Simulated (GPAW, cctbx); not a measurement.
## AlCo3C: the scripts behind a bonding study

Short scripts, each with its output. The structure was built from the perovskite structure type, with a starting volume within about 10 % of a database entry's, and then relaxed; it need not be the stable form.

### 1. Relax the structure

```text
cell
1.0
     3.741941922    0.000000000    0.000000000
     0.000000000    3.741941922    0.000000000
     0.000000000    0.000000000    3.741941922
Al C Co
1 1 3
Direct
0.000000000 0.000000000 0.000000000
0.500000000 0.500000000 0.500000000
0.000000000 0.500000000 0.500000000
0.500000000 0.000000000 0.500000000
0.500000000 0.500000000 0.000000000
```

```python
from ase.constraints import FixSymmetry
from ase.filters import FrechetCellFilter
from ase.io import read, write
from ase.optimize import BFGS
from ase.parallel import parprint
from gpaw import GPAW, PW, FermiDirac

atoms = read("start.vasp")
atoms.set_initial_magnetic_moments([0, 0, 2, 2, 2])
atoms.set_constraint(FixSymmetry(atoms))
atoms.calc = GPAW(mode=PW(670), xc="PBE", kpts={"size": (5, 5, 5), "gamma": True},
                 occupations=FermiDirac(0.1), maxiter=120, symmetry={"tolerance": 1e-5}, txt="relax.txt")
BFGS(FrechetCellFilter(atoms), maxstep=0.15).run(fmax=0.03, steps=40)
parprint("cell  %.4f %.4f %.4f  %.2f %.2f %.2f" % tuple(atoms.cell.cellpar()))
parprint("volume %.3f A^3, largest force %.3f eV/A, largest stress %.2f GPa" % (atoms.get_volume(), abs(atoms.get_forces()).max(), 160.218 * abs(atoms.get_stress()).max()))
atoms.set_constraint()
write("relaxed.vasp", atoms, direct=True)
```

```console
$ OMP_NUM_THREADS=1 mpirun -n 4 gpaw python run.py > gpaw.log
```

```text
      Step        Energy          fmax
BFGS:    0      -38.856756        0.127501
BFGS:    1      -38.857408        0.111625
BFGS:    2      -38.859060        0.003698
cell  3.7310 3.7310 3.7310  90.00 90.00 90.00
volume 51.937 A^3, largest force 0.000 eV/A, largest stress 0.06 GPa
```

Time: 24 s on 4 cores of Arm Neoverse V2 (shared host), peak memory 0.83 GiB.

### 2. Build the all-electron density and subtract free atoms

```text
cell
1.0
     3.731010770    0.000000000    0.000000000
     0.000000000    3.731010770    0.000000000
     0.000000000    0.000000000    3.731010770
Co Al C
3 1 1
Direct
0.000000000 0.500000000 0.500000000
0.500000000 0.000000000 0.500000000
0.500000000 0.500000000 0.000000000
0.000000000 0.000000000 0.000000000
0.500000000 0.500000000 0.500000000
```

```python
import numpy as np
from ase.io import read
from ase.units import Bohr
from gpaw import GPAW, PW, FermiDirac
from gpaw.calculator import GPAW as OldGPAW
from gpaw.mpi import serial_comm, world
from scipy.special import erfc
from scipy.spatial import cKDTree

atoms = read("cell.vasp")
atoms.set_initial_magnetic_moments([2, 2, 2, 0, 0])
atoms.calc = GPAW(mode=PW(550), xc="PBE", kpts={"size": (6, 6, 6), "gamma": True},
                 occupations=FermiDirac(0.1), maxiter=120, symmetry={"tolerance": 1e-5}, txt="scf.txt")
atoms.get_potential_energy()
rho = atoms.calc.get_all_electron_density(gridrefinement=2)
moments = atoms.get_magnetic_moments() if atoms.calc.get_number_of_spins() == 2 else np.zeros(len(atoms))
total = atoms.get_magnetic_moment() if moments.any() else 0.0
if world.rank == 0:
    free = OldGPAW(mode=PW(550), xc="PBE", txt=None, communicator=serial_comm)
    neutral = atoms.copy()
    neutral.set_initial_magnetic_moments(None)
    free.initialize(neutral)
    free.set_positions(neutral)
    drho = rho - free.get_all_electron_density(gridrefinement=2)
    # GPAW starts from confined atoms: exchange their smooth part for that of the datasets' free atoms
    h = np.stack(np.meshgrid(*[np.fft.fftfreq(n, 1 / n) for n in drho.shape], indexing="ij"), -1)
    gabs = np.linalg.norm(h @ atoms.cell.reciprocal(), axis=-1)
    tails = np.fft.fftn(free.get_pseudo_density(gridrefinement=2))
    g, form, v0 = np.linspace(0, gabs.max(), 1500), {}, 0
    for e in set(atoms.symbols):
        idx = atoms.symbols.search(e)
        d = free.setups[idx[0]].data
        r, w = d.rgd.r_g * Bohr, d.rgd.r_g**2 * d.rgd.dr_g
        j0 = np.sinc(2 * g[:, None] * r)
        smooth = sum(f * p**2 for f, p in zip(d.f_j, d.phit_jg)) + np.sqrt(4 * np.pi) * d.nct_g
        full = sum(f * p**2 for f, p in zip(d.f_j, d.phi_jg)) + np.sqrt(4 * np.pi) * d.nc_g
        phase = sum(np.exp(-2j * np.pi * h @ s) for s in atoms.get_scaled_positions()[idx])
        tails -= np.interp(gabs, g, j0 @ (smooth * w)) * phase * drho.size / atoms.get_volume()
        form[e] = j0 @ (full * w)
        v0 += 2 * np.pi / 3 * 14.3996 * (full * w * r**2).sum() * len(idx)  # V A^3
    tails *= 0.5 * erfc((gabs - 1.8) / 0.25)  # the tails differ at long wavelengths alone
    drho += np.fft.ifftn(tails).real  # crystal minus superposed spherical free atoms
    np.save("drho.npy", drho)
    dv = atoms.get_volume() / drho.size
    print("grid", drho.shape, " electrons %.3f" % (rho.sum() * dv), " moved by bonding %.3f e" % (abs(drho).sum() * dv / 2))
    pts = np.indices(drho.shape).reshape(3, -1).T / drho.shape @ atoms.cell
    shifts = (np.indices((3, 3, 3)).reshape(3, -1).T - 1) @ atoms.cell
    images = (atoms.positions[None] + shifts[:, None]).reshape(-1, 3)
    dist, idx = cKDTree(images).query(pts, k=4)
    out = drho.ravel()[dist[:, 0] > 0.5]
    print("deformation density beyond 0.5 A of the nuclei: max %.3f, min %.3f e/A^3" % (out.max(), out.min()))
    tie = dist < dist[:, :1] + 1e-4
    q = -np.bincount((idx % len(atoms))[tie], (drho.ravel()[:, None] / tie.sum(1, keepdims=True) * tie)[tie], len(atoms)) * dv
    print("atom        x       y       z   Voronoi charge  moment")
    for a, s, c, m in zip(atoms, atoms.get_scaled_positions(), q, moments):
        print("%-2s%-3d %7.4f %7.4f %7.4f %10.3f %10.2f" % (a.symbol, a.index + 1, *s, c, m))
    np.savez("free.npz", g=g, **form)
    print("mean inner potential of superposed free atoms %.3f V" % (v0 / atoms.get_volume()))
    print("total magnetic moment %.3f muB" % total)
```

```console
$ OMP_NUM_THREADS=1 mpirun -n 4 gpaw python run.py > gpaw.log
```

```text
grid (42, 42, 42)  electrons 100.000  moved by bonding 0.694 e
deformation density beyond 0.5 A of the nuclei: max 0.326, min -0.108 e/A^3
atom        x       y       z   Voronoi charge  moment
Co1    0.0000  0.5000  0.5000     -0.010      -0.00
Co2    0.5000  0.0000  0.5000     -0.010      -0.00
Co3    0.5000  0.5000  0.0000     -0.010      -0.00
Al4    0.0000  0.0000  0.0000      0.305      -0.00
C 5    0.5000  0.5000  0.5000     -0.276      -0.00
mean inner potential of superposed free atoms 25.896 V
total magnetic moment -0.000 muB
```

Time: 18 s.

### 3. Fourier-transform the difference

```python
from cctbx import adptbx, crystal, miller, xray
from cctbx.eltbx import tiny_pse
import numpy as np

cs = crystal.symmetry(unit_cell=(3.731, 3.731, 3.731, 90, 90, 90), space_group_symbol='Hall: -P 4 2 3')  # Pm-3m
atoms = [  # label, site, U (iso, or U11 U22 U33 U12 U13 U23 in A^2), occupancy
    ("Co1", (0, 0.5, 0.5), 0.0000, 1),
    ("Al1", (0, 0, 0), 0.0000, 1),
    ("C1", (0.5, 0.5, 0.5), 0.0000, 1),
]
xs = xray.structure(crystal_symmetry=cs)
for label, site, u, occ in atoms:
    u = adptbx.u_cif_as_u_star(cs.unit_cell(), u) if isinstance(u, tuple) else u
    xs.add_scatterer(xray.scatterer(label, site=site, u=u, occupancy=occ))
xs.scattering_type_registry(table="wk1995")
drho = np.load("drho.npy")
T = np.array([[1, 0, 0], [0, 1, 0], [0, 0, 1]])  # conventional axes in terms of the primitive ones
dF = np.fft.ifftn(drho) * 51.93732  # electrons a conventional cell, indexed by primitive hkl
ms = miller.build_set(cs, anomalous_flag=False, d_min=0.9).sort("resolution")
iam = ms.structure_factors_from_scatterers(xs, algorithm="direct").f_calc()
p1 = xs.expand_to_p1()
z = np.array([tiny_pse.table(sc.scattering_type).atomic_number() for sc in p1.scatterers()])
x = np.array(p1.sites_frac())
free = np.load("free.npz")
print("static structure factors of the conventional cell: F in electrons, V (Mott-Bethe) in volts")
print("   h  k  l      d  |F| table  |F| free   |F| DFT   change   |V| free  |V| DFT  change %")
for h, d, table in list(zip(ms.indices(), ms.d_spacings().data(), iam.data()))[:16]:
    df = dF[tuple(np.rint(np.linalg.solve(T, h)).astype(int))]
    phase = np.exp(2j * np.pi * x @ h)
    f = sum(np.interp(1 / d, free["g"], free[sc.scattering_type]) * p for sc, p in zip(p1.scatterers(), phase))
    fz = (z * phase).sum()
    c = 14.3996 * d * d / (np.pi * cs.unit_cell().volume())
    v0, v1 = abs(fz - f) * c, abs(fz - f - df) * c
    print("%4d%3d%3d %7.4f %9.3f %9.3f %9.3f %8.3f %9.3f %8.3f %8s" % (h + (d, abs(table), abs(f), abs(f + df), abs(f + df) - abs(f), v0, v1, "%.1f" % (100 * (v1 / v0 - 1)) if v0 > 0.02 else "-")))
```

```console
$ python run.py
```

```text
static structure factors of the conventional cell: F in electrons, V (Mott-Bethe) in volts
   h  k  l      d  |F| table  |F| free   |F| DFT   change   |V| free  |V| DFT  change %
   0  1  0  3.7310    17.650    17.616    17.996    0.379     2.928    2.462    -15.9
   0  1  1  2.6382     8.433     8.352     8.372    0.021     0.216    0.229      5.9
   1  1  1  2.1541    65.492    65.151    65.012   -0.139     9.357    9.413      0.6
   0  2  0  1.8655    67.305    66.961    66.998    0.037    10.147   10.136     -0.1
   0  2  1  1.6686    12.345    12.272    12.368    0.097     1.899    1.875     -1.3
   1  2  1  1.5232     6.952     6.886     6.786   -0.101     0.228    0.249      9.0
   0  2  2  1.3191    54.871    54.721    54.711   -0.010     6.953    6.955      0.0
   1  2  2  1.2437     9.829     9.829     9.809   -0.019     1.388    1.391      0.2
   0  3  0  1.2437     9.829     9.829     9.551   -0.278     1.388    1.426      2.7
   0  3  1  1.1798     5.676     5.669     5.755    0.086     0.286    0.276     -3.7
   1  3  1  1.1249    45.033    44.963    44.979    0.016     4.807    4.805     -0.0
   2  2  2  1.0770    46.931    46.896    46.869   -0.027     5.437    5.439      0.1
   0  3  2  1.0348     8.438     8.462     8.309   -0.153     1.090    1.105      1.3
   1  3  2  0.9972     4.827     4.846     4.871    0.025     0.277    0.275     -0.8
   0  4  0  0.9328    41.346    41.371    41.364   -0.007     4.502    4.502      0.0
   2  3  2  0.9049     7.585     7.616     7.530   -0.086     0.895    0.901      0.7
```

Time: 0.23 s on 1 core of Arm Neoverse V2 (shared host), peak memory 0.07 GiB.

[Outputs are excerpts: Python notices, other lines and further rows are left out; steps that failed or that the build refused (PBEsol, TPSS) are not shown.]

[Logs are printed without paths, hosts, clocks, repeated set-up lines and the standing remarks that a program may print on its own settings, such as how far it seeks lower states.]
